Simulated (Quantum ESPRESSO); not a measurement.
# Na3TeBr (invented, antiperovskite type): deformation potentials from strained cells

Aim: how do the band edges of Na3TeBr (invented, antiperovskite type) move and split under small strains? The cell was relaxed beforehand at this level; its volume lies 26.4 % under that of the starting entry.

Method: DFT PBE, scalar-relativistic, plane waves, GBRV ultrasoft pseudopotentials, in Quantum ESPRESSO 7.5.

## (1) The starting structure

It takes space group Pm-3m (No. 221, cubic). The conventional cell has a = 5.834 Å, b = 5.834 Å, c = 5.834 Å, α = 90.00°, β = 90.00°, γ = 90.00°. Nearest to Br lie 12 Na at 4.12 Å. Nearest to Te lie 6 Na at 2.92 Å. Na has 2 Te at 2.92 Å nearest. Farther neighbours and most contacts between anions are not listed.

## (2) Ground state

The self-consistent density of the unstrained cell, on which its band runs build.

The input, scf.in:

```
 &control
    calculation='scf',
    prefix='x',
    outdir='./tmp',
    pseudo_dir='./pseudo',
    tprnfor=.true.,
    tstress=.true.,
 /
 &system
    ibrav=0,
    nat=5,
    ntyp=3,
    ecutwfc=45.0,
    ecutrho=270.0,
    occupations='fixed',
    nbnd=22,
 /
 &electrons
    conv_thr=1.0d-12,
    mixing_beta=0.7,
    electron_maxstep=100,
 /
ATOMIC_SPECIES
 Br     79.9040  Br.upf
 Te    127.6000  Te.upf
 Na     22.9898  Na.upf
CELL_PARAMETERS angstrom
     5.833507903    0.000000000    0.000000000
     0.000000000    5.833507903    0.000000000
     0.000000000    0.000000000    5.833507903
ATOMIC_POSITIONS crystal
 Br     0.000000000   0.000000000   0.000000000
 Te     0.500000000   0.500000000   0.500000000
 Na     0.500000000   0.500000000   0.000000000
 Na     0.500000000   0.000000000   0.500000000
 Na     0.000000000   0.500000000   0.500000000
K_POINTS automatic
 4 4 4 0 0 0
```

The run is started by

```bash
$ OMP_NUM_THREADS=1 mpirun -n 4 pw.x -nk 4 -in scf.in > scf.out
```

Log:

```text
Program PWSCF v.7.5

     This program is part of the open-source Quantum ESPRESSO suite
     for quantum simulation of materials; please cite
         "P. Giannozzi et al., J. Phys.:Condens. Matter 21 395502 (2009);
         "P. Giannozzi et al., J. Phys.:Condens. Matter 29 465901 (2017);
         "P. Giannozzi et al., J. Chem. Phys. 152 154105 (2020);
     in publications or presentations arising from this work. More details at

     Message from routine setup:
[...]
Total force =     0.000000     Total SCF correction =     0.000000

     Computing stress (Cartesian axis) and pressure

          total   stress  (Ry/bohr**3)                   (kbar)     P=       -0.25
[...]
0.00000000  -0.00000169   0.00000000            0.00       -0.25        0.00
   0.00000000   0.00000000  -0.00000169            0.00        0.00       -0.25

     Writing all to output data dir ./tmp/x.save/ :
     XML data file, charge density, pseudopotentials, collected wavefunctions

   JOB DONE.
[key lines of the parts left out:]
!    total energy              =    -359.73660575 Ry
convergence has been achieved in  14 iterations
```

Wall time 17 s (4 MPI ranks of Arm Neoverse V2, shared host); peak memory 0.19 GiB.

This step gave:

- free energy: -4894.4659 eV
- energy per atom: -978.8932 eV
- volume per atom: 39.70 Å³
- pressure: -0.02500 GPa
- gap on the ground-state mesh: 2.408 eV

At this level the gap is 2.41 eV on the k-mesh of the self-consistent run, which can miss the band edges.

## (3) Effective masses

The curvature is taken from levels at small steps around each extremum, in 13 directions and at two step lengths.

The input, bands.in:

```
 &control
  verbosity = 'high'
    calculation='bands',
    prefix='x',
    outdir='./tmp',
    pseudo_dir='./pseudo',
 /
 &system
  nbnd = 31
    ibrav=0,
    nat=5,
    ntyp=3,
    ecutwfc=45.0,
    ecutrho=270.0,
    occupations='fixed',
 /
 &electrons
  diago_full_acc = .true.
  diago_thr_init = 1.0d-9
    conv_thr=1.0d-12,
    mixing_beta=0.7,
    electron_maxstep=100,
 /
ATOMIC_SPECIES
 Br     79.9040  Br.upf
 Te    127.6000  Te.upf
 Na     22.9898  Na.upf
CELL_PARAMETERS angstrom
     5.833507903    0.000000000    0.000000000
     0.000000000    5.833507903    0.000000000
     0.000000000    0.000000000    5.833507903
ATOMIC_POSITIONS crystal
 Br     0.000000000   0.000000000   0.000000000
 Te     0.500000000   0.500000000   0.500000000
 Na     0.500000000   0.500000000   0.000000000
 Na     0.500000000   0.000000000   0.500000000
 Na     0.000000000   0.500000000   0.500000000
K_POINTS crystal
 106
   0.000000000  0.000000000  0.000000000 1
   0.007427453  0.000000000  0.000000000 1
   0.000000000  0.007427453  0.000000000 1
   0.000000000  0.000000000  0.007427453 1
   0.005252002  0.005252002  0.000000000 1
   0.005252002 -0.005252002  0.000000000 1
   0.005252002  0.000000000  0.005252002 1
   0.005252002  0.000000000 -0.005252002 1
      [... 98 more points cut here ...]
```

The run is started by

```bash
$ OMP_NUM_THREADS=1 mpirun -n 4 pw.x -nk 4 -in bands.in > bands.out
```

Log:

```text
[banner, memory and clock lines left out]
Program PWSCF v.7.5

     Atomic positions and unit cell read from directory:
     ./tmp/x.save/

     Message from routine setup:
     using ibrav=0 with symmetry is DISCOURAGED, use correct ibrav instead

     G-vector sticks info

     bravais-lattice index     =            0
     lattice parameter (alat)  =      11.0237  a.u.
     unit-cell volume          =    1339.6334 (a.u.)^3
     number of atoms/cell      =            5
     number of atomic types    =            3
     number of electrons       =        40.00
[...]
7.0132   7.0145   7.9643   7.9653   7.9653   8.6095   8.6245

          k = 0.0000 0.0000 0.0074 (  6859 PWs)   bands (ev):

[...]
7.0132   7.0145   7.9643   7.9653   7.9653   8.6095   8.6245

     [... levels at further points cut ...]
          k = 0.0161-0.0161-0.0161 (  6862 PWs)   bands (ev):

[...]
-22.9971 -22.9563 -22.9562 -22.9562 -12.3576  -8.7994  -0.7752  -0.7752
    -0.7716  -0.0563  -0.0496  -0.0496   2.3697   4.4224   4.4224   7.0012
     7.0012   7.0135   7.9474   7.9659   7.9659   8.5607   8.5607

     XML data file, pseudopotentials, collected wavefunctions
```

Run time: 64 s. Hardware: 4 MPI ranks; peak memory 0.14 GiB; 4.3 min of CPU time.

Numbers from this step:

- gap: 2.408 eV
- least direct gap at the extrema: 2.408 eV

Principal masses from central differences at 0.008 and 0.03 1/Å; none where several bands meet, where no mass tensor could be fitted or where the gap at the point is too small for a parabola; 0.04 and 0.08 1/Å away from Γ, extrapolated to zero step, since the plane-wave count jumps with k. Band extrema:

```
      band  point  k1  k2  k3  valleys in the zone  degeneracy  E - E_VBM (eV)  direct gap there (eV)  m1 (m_e)  m2 (m_e)  m3 (m_e)  DOS mass of one valley (m_e)  conductivity mass (m_e)  non-parabolicity (1/eV)
conduction      Γ   0   0   0                    1           1           2.408                  2.408     0.318     0.318     0.318                         0.318                    0.318                        -
   valence      Γ   0   0   0                    1           3               0                  2.408         -         -         -                             -                        -                        -
```

The refined gap is 2.408 eV, within a few meV of the value on the ground-state mesh. The valence top is threefold here, which spin–orbit coupling would split.

## (4) Ground state of the strained cell: uniform, +1 %

Uniform scaling of the cell gives the volume potentials and the stiffness against it.

The cell differs from the one that the last finished run ended in (a 5.834 → 5.892 Å, b 5.834 → 5.892 Å, c 5.834 → 5.892 Å).

scf.in: that of step 2 with these lines changed.

```diff
@@ -18,3 +18,3 @@
  &electrons
-    conv_thr=1.0d-12,
+    conv_thr=1.0d-10,
     mixing_beta=0.7,
@@ -27,5 +27,5 @@
 CELL_PARAMETERS angstrom
-     5.833507903    0.000000000    0.000000000
-     0.000000000    5.833507903    0.000000000
-     0.000000000    0.000000000    5.833507903
+     5.891842982    0.000000000    0.000000000
+     0.000000000    5.891842982    0.000000000
+     0.000000000    0.000000000    5.891842982
 ATOMIC_POSITIONS crystal
```

The run is started by

```bash
$ OMP_NUM_THREADS=1 mpirun -n 4 pw.x -nk 4 -in scf.in > scf.out
```

Log:

```text
[banner, memory and clock lines left out]
Program PWSCF v.7.5

     Message from routine setup:
     using ibrav=0 with symmetry is DISCOURAGED, use correct ibrav instead

     G-vector sticks info

     bravais-lattice index     =            0
     lattice parameter (alat)  =      11.1340  a.u.
     unit-cell volume          =    1380.2257 (a.u.)^3
     number of atoms/cell      =            5
     number of atomic types    =            3
     number of electrons       =        40.00
[...]
atom    5 type  3   force =     0.00000000    0.00000000    0.00000000

     Total force =     0.000000     Total SCF correction =     0.000000

     Computing stress (Cartesian axis) and pressure

          total   stress  (Ry/bohr**3)                   (kbar)     P=       -3.82
[...]
0.00000000  -0.00002599   0.00000000            0.00       -3.82        0.00
   0.00000000   0.00000000  -0.00002599            0.00        0.00       -3.82

     XML data file, charge density, pseudopotentials, collected wavefunctions
[key lines of the parts left out:]
!    total energy              =    -359.73609547 Ry
convergence has been achieved in  11 iterations
```

Run time: 15 s. Hardware: 4 MPI ranks; peak memory 0.19 GiB.

The run ends at a pressure of -0.38 GPa.

## (5) Strained cell: uniform, +1 %

The levels at the band extrema in this cell.

The input, bands.in:

```
 &control
  verbosity = 'high'
    calculation='bands',
    prefix='x',
    outdir='./tmp',
    pseudo_dir='./pseudo',
 /
 &system
  nbnd = 29
    ibrav=0,
    nat=5,
    ntyp=3,
    ecutwfc=45.0,
    ecutrho=270.0,
    occupations='fixed',
 /
 &electrons
  diago_full_acc = .true.
  diago_thr_init = 1.0d-9
    conv_thr=1.0d-10,
    mixing_beta=0.7,
    electron_maxstep=100,
 /
ATOMIC_SPECIES
 Br     79.9040  Br.upf
 Te    127.6000  Te.upf
 Na     22.9898  Na.upf
CELL_PARAMETERS angstrom
     5.891842982    0.000000000    0.000000000
     0.000000000    5.891842982    0.000000000
     0.000000000    0.000000000    5.891842982
ATOMIC_POSITIONS crystal
 Br     0.000000000   0.000000000   0.000000000
 Te     0.500000000   0.500000000   0.500000000
 Na     0.500000000   0.500000000   0.000000000
 Na     0.500000000   0.000000000   0.500000000
 Na     0.000000000   0.500000000   0.500000000
K_POINTS crystal
 2
   0.000000000  0.000000000  0.000000000 1
   0.000000000  0.000000000  0.000000000 1
```

The run is started by

```bash
$ OMP_NUM_THREADS=1 mpirun -n 4 pw.x -nk 4 -in bands.in > bands.out
```

Log:

```text
[banner, memory and clock lines left out]
Program PWSCF v.7.5

     Atomic positions and unit cell read from directory:
     ./tmp/x.save/

     Message from routine setup:
     using ibrav=0 with symmetry is DISCOURAGED, use correct ibrav instead

     Message from routine divide_et_impera:
     suboptimal parallelization: some nodes have no k-points

     G-vector sticks info

     bravais-lattice index     =            0
     lattice parameter (alat)  =      11.1340  a.u.
     unit-cell volume          =    1380.2257 (a.u.)^3
     number of atoms/cell      =            5
[...]
-51.2605 -51.2601 -51.2601 -23.1960 -23.1960 -23.1960 -23.1946 -23.1946
   -23.1946 -23.1496 -23.1496 -23.1496 -12.4562  -8.9117  -0.8710  -0.8710
    -0.8710  -0.1885  -0.1885  -0.1885   2.1838   4.2344   4.2344   6.8411
     6.8411   6.8411   7.6878   7.6878   7.6878

          k = 0.0000 0.0000 0.0000 (  7075 PWs)   bands (ev):

   -51.2605 -51.2601 -51.2601 -23.1960 -23.1960 -23.1960 -23.1946 -23.1946
   -23.1946 -23.1496 -23.1496 -23.1496 -12.4562  -8.9117  -0.8710  -0.8710
    -0.8710  -0.1885  -0.1885  -0.1885   2.1838   4.2344   4.2344   6.8411
     6.8411   6.8411   7.6878   7.6878   7.6878

     XML data file, pseudopotentials, collected wavefunctions
```

Wall time 2.9 s (4 MPI ranks); peak memory 0.14 GiB.

From the highest filled level of the list; bands 1 to 20 are filled. Levels at the listed points:

```
k1  k2  k3  band 18 (eV)  band 19 (eV)  band 20 (eV)  band 21 (eV)  band 22 (eV)  band 23 (eV)
 0   0   0             0             0             0         2.372         4.423         4.423
 0   0   0             0             0             0         2.372         4.423         4.423
```

## (6) Ground state of the strained cell: uniform, -1 %

The same strain reversed: the difference of the two runs gives the linear term.

The cell differs from the one that the last finished run ended in (a 5.892 → 5.775 Å, b 5.892 → 5.775 Å, c 5.892 → 5.775 Å).

scf.in: that of step 4 with these lines changed.

```diff
@@ -27,5 +27,5 @@
 CELL_PARAMETERS angstrom
-     5.891842982    0.000000000    0.000000000
-     0.000000000    5.891842982    0.000000000
-     0.000000000    0.000000000    5.891842982
+     5.775172824    0.000000000    0.000000000
+     0.000000000    5.775172824    0.000000000
+     0.000000000    0.000000000    5.775172824
 ATOMIC_POSITIONS crystal
```

The run is started by

```bash
$ OMP_NUM_THREADS=1 mpirun -n 4 pw.x -nk 4 -in scf.in > scf.out
```

Log:

```text
[banner, memory and clock lines left out]
Program PWSCF v.7.5

     Message from routine setup:
     using ibrav=0 with symmetry is DISCOURAGED, use correct ibrav instead

     G-vector sticks info

     bravais-lattice index     =            0
     lattice parameter (alat)  =      10.9135  a.u.
     unit-cell volume          =    1299.8450 (a.u.)^3
     number of atoms/cell      =            5
     number of atomic types    =            3
     number of electrons       =        40.00
[...]
atom    5 type  3   force =     0.00000000    0.00000000    0.00000000

     Total force =     0.000000     Total SCF correction =     0.000000

     Computing stress (Cartesian axis) and pressure

          total   stress  (Ry/bohr**3)                   (kbar)     P=        3.85
[...]
0.00000000   0.00002616   0.00000000            0.00        3.85        0.00
   0.00000000   0.00000000   0.00002616            0.00        0.00        3.85

     XML data file, charge density, pseudopotentials, collected wavefunctions
[key lines of the parts left out:]
!    total energy              =    -359.73606711 Ry
convergence has been achieved in  12 iterations
```

Run time: 15 s. Hardware: 4 MPI ranks; peak memory 0.18 GiB; 60 s of CPU time.

The run ends at a pressure of 0.39 GPa.

## (7) Strained cell: uniform, -1 %

bands.in: that of step 5 with these lines changed.

```diff
@@ -28,5 +28,5 @@
 CELL_PARAMETERS angstrom
-     5.891842982    0.000000000    0.000000000
-     0.000000000    5.891842982    0.000000000
-     0.000000000    0.000000000    5.891842982
+     5.775172824    0.000000000    0.000000000
+     0.000000000    5.775172824    0.000000000
+     0.000000000    0.000000000    5.775172824
 ATOMIC_POSITIONS crystal
```

The run is started by

```bash
$ OMP_NUM_THREADS=1 mpirun -n 4 pw.x -nk 4 -in bands.in > bands.out
```

Log:

```text
[banner, memory and clock lines left out]
Program PWSCF v.7.5

     Atomic positions and unit cell read from directory:
     ./tmp/x.save/

     Message from routine setup:
     using ibrav=0 with symmetry is DISCOURAGED, use correct ibrav instead

     Message from routine divide_et_impera:
     suboptimal parallelization: some nodes have no k-points

     G-vector sticks info

     bravais-lattice index     =            0
     lattice parameter (alat)  =      10.9135  a.u.
     unit-cell volume          =    1299.8450 (a.u.)^3
     number of atoms/cell      =            5
[...]
-50.8600 -50.8595 -50.8595 -22.7961 -22.7961 -22.7961 -22.7940 -22.7940
   -22.7940 -22.7579 -22.7579 -22.7579 -12.2539  -8.6821  -0.6724  -0.6724
    -0.6724   0.0992   0.0992   0.0992   2.5421   4.6050   4.6050   7.1938
     7.1938   7.1938   8.2545   8.2545   8.2545

          k = 0.0000 0.0000 0.0000 (  6619 PWs)   bands (ev):

   -50.8600 -50.8595 -50.8595 -22.7961 -22.7961 -22.7961 -22.7940 -22.7940
   -22.7940 -22.7579 -22.7579 -22.7579 -12.2539  -8.6821  -0.6724  -0.6724
    -0.6724   0.0992   0.0992   0.0992   2.5421   4.6050   4.6050   7.1938
     7.1938   7.1938   8.2545   8.2545   8.2545

     XML data file, pseudopotentials, collected wavefunctions
```

It took 2.9 s on 4 MPI ranks; peak memory 0.14 GiB; 11 s of CPU time.

From the highest filled level of the list; bands 1 to 20 are filled. Levels at the listed points:

```
k1  k2  k3  band 18 (eV)  band 19 (eV)  band 20 (eV)  band 21 (eV)  band 22 (eV)  band 23 (eV)
 0   0   0             0             0             0         2.443         4.506         4.506
 0   0   0             0             0             0         2.443         4.506         4.506
```

## (8) Ground state of the strained cell: along z, +1 %

A stretch along z lowers the symmetry: it can split degenerate edges and shift valleys on the z axis against those on x and y.

The cell differs from the one that the last finished run ended in (a 5.775 → 5.834 Å, b 5.775 → 5.834 Å, c 5.775 → 5.892 Å).

scf.in: that of step 6 with these lines changed.

```diff
@@ -27,5 +27,5 @@
 CELL_PARAMETERS angstrom
-     5.775172824    0.000000000    0.000000000
-     0.000000000    5.775172824    0.000000000
-     0.000000000    0.000000000    5.775172824
+     5.833507903    0.000000000    0.000000000
+     0.000000000    5.833507903    0.000000000
+     0.000000000    0.000000000    5.891842982
 ATOMIC_POSITIONS crystal
```

The run is started by

```bash
$ OMP_NUM_THREADS=1 mpirun -n 4 pw.x -nk 4 -in scf.in > scf.out
```

Log:

```text
[banner, memory and clock lines left out]
Program PWSCF v.7.5

     Message from routine setup:
     using ibrav=0 with symmetry is DISCOURAGED, use correct ibrav instead

     G-vector sticks info

     bravais-lattice index     =            0
     lattice parameter (alat)  =      11.0237  a.u.
     unit-cell volume          =    1353.0298 (a.u.)^3
     number of atoms/cell      =            5
     number of atomic types    =            3
     number of electrons       =        40.00
[...]
atom    5 type  3   force =     0.00000000    0.00000000    0.00000000

     Total force =     0.000000     Total SCF correction =     0.000000

     Computing stress (Cartesian axis) and pressure

          total   stress  (Ry/bohr**3)                   (kbar)     P=       -1.47
[...]
0.00000000  -0.00000327   0.00000000            0.00       -0.48        0.00
   0.00000000   0.00000000  -0.00002336            0.00        0.00       -3.44

     XML data file, charge density, pseudopotentials, collected wavefunctions
[key lines of the parts left out:]
!    total energy              =    -359.73645700 Ry
convergence has been achieved in  11 iterations
```

Run time: 19 s. Hardware: 4 MPI ranks; peak memory 0.19 GiB; 78 s of CPU time.

The run ends at a pressure of -0.15 GPa.

## (9) Strained cell: along z, +1 %

bands.in: that of step 7 with these lines changed.

```diff
@@ -28,5 +28,5 @@
 CELL_PARAMETERS angstrom
-     5.775172824    0.000000000    0.000000000
-     0.000000000    5.775172824    0.000000000
-     0.000000000    0.000000000    5.775172824
+     5.833507903    0.000000000    0.000000000
+     0.000000000    5.833507903    0.000000000
+     0.000000000    0.000000000    5.891842982
 ATOMIC_POSITIONS crystal
```

The run is started by

```bash
$ OMP_NUM_THREADS=1 mpirun -n 4 pw.x -nk 4 -in bands.in > bands.out
```

Log:

```text
[banner, memory and clock lines left out]
Program PWSCF v.7.5

     Atomic positions and unit cell read from directory:
     ./tmp/x.save/

     Message from routine setup:
     using ibrav=0 with symmetry is DISCOURAGED, use correct ibrav instead

     Message from routine divide_et_impera:
     suboptimal parallelization: some nodes have no k-points

     G-vector sticks info

     bravais-lattice index     =            0
     lattice parameter (alat)  =      11.0237  a.u.
     unit-cell volume          =    1353.0298 (a.u.)^3
     number of atoms/cell      =            5
[...]
-51.1513 -51.1179 -51.1175 -23.0858 -23.0858 -23.0547 -23.0537 -23.0537
   -23.0519 -23.0406 -23.0108 -23.0108 -12.3909  -8.8376  -0.8171  -0.8017
    -0.8017  -0.0966  -0.0966  -0.0946   2.2997   4.3244   4.3876   6.9432
     6.9432   6.9828   7.8488   7.8836   7.8836

          k = 0.0000 0.0000 0.0000 (  6915 PWs)   bands (ev):

   -51.1513 -51.1179 -51.1175 -23.0858 -23.0858 -23.0547 -23.0537 -23.0537
   -23.0519 -23.0406 -23.0108 -23.0108 -12.3909  -8.8376  -0.8171  -0.8017
    -0.8017  -0.0966  -0.0966  -0.0946   2.2997   4.3244   4.3876   6.9432
     6.9432   6.9828   7.8488   7.8836   7.8836

     XML data file, pseudopotentials, collected wavefunctions
```

Run time: 2.8 s. Hardware: 4 MPI ranks; peak memory 0.14 GiB.

From the highest filled level of the list; bands 1 to 20 are filled. Levels at the listed points:

```
k1  k2  k3  band 18 (eV)  band 19 (eV)  band 20 (eV)  band 21 (eV)  band 22 (eV)  band 23 (eV)
 0   0   0        -0.002        -0.002             0         2.394         4.419         4.482
 0   0   0        -0.002        -0.002             0         2.394         4.419         4.482
```

(Continued in part 2 of 2.)

[Launcher and loader lines and one remark on files are left out of these logs.]

[Logs are printed without paths, hosts, clocks, repeated set-up lines and the standing remarks that a program may print on its own settings, such as how far it seeks lower states.]

[Hosts, paths, dates, database ids (printed as entryN), source tags and the programs' standing remarks are cut or masked in the printed files.]
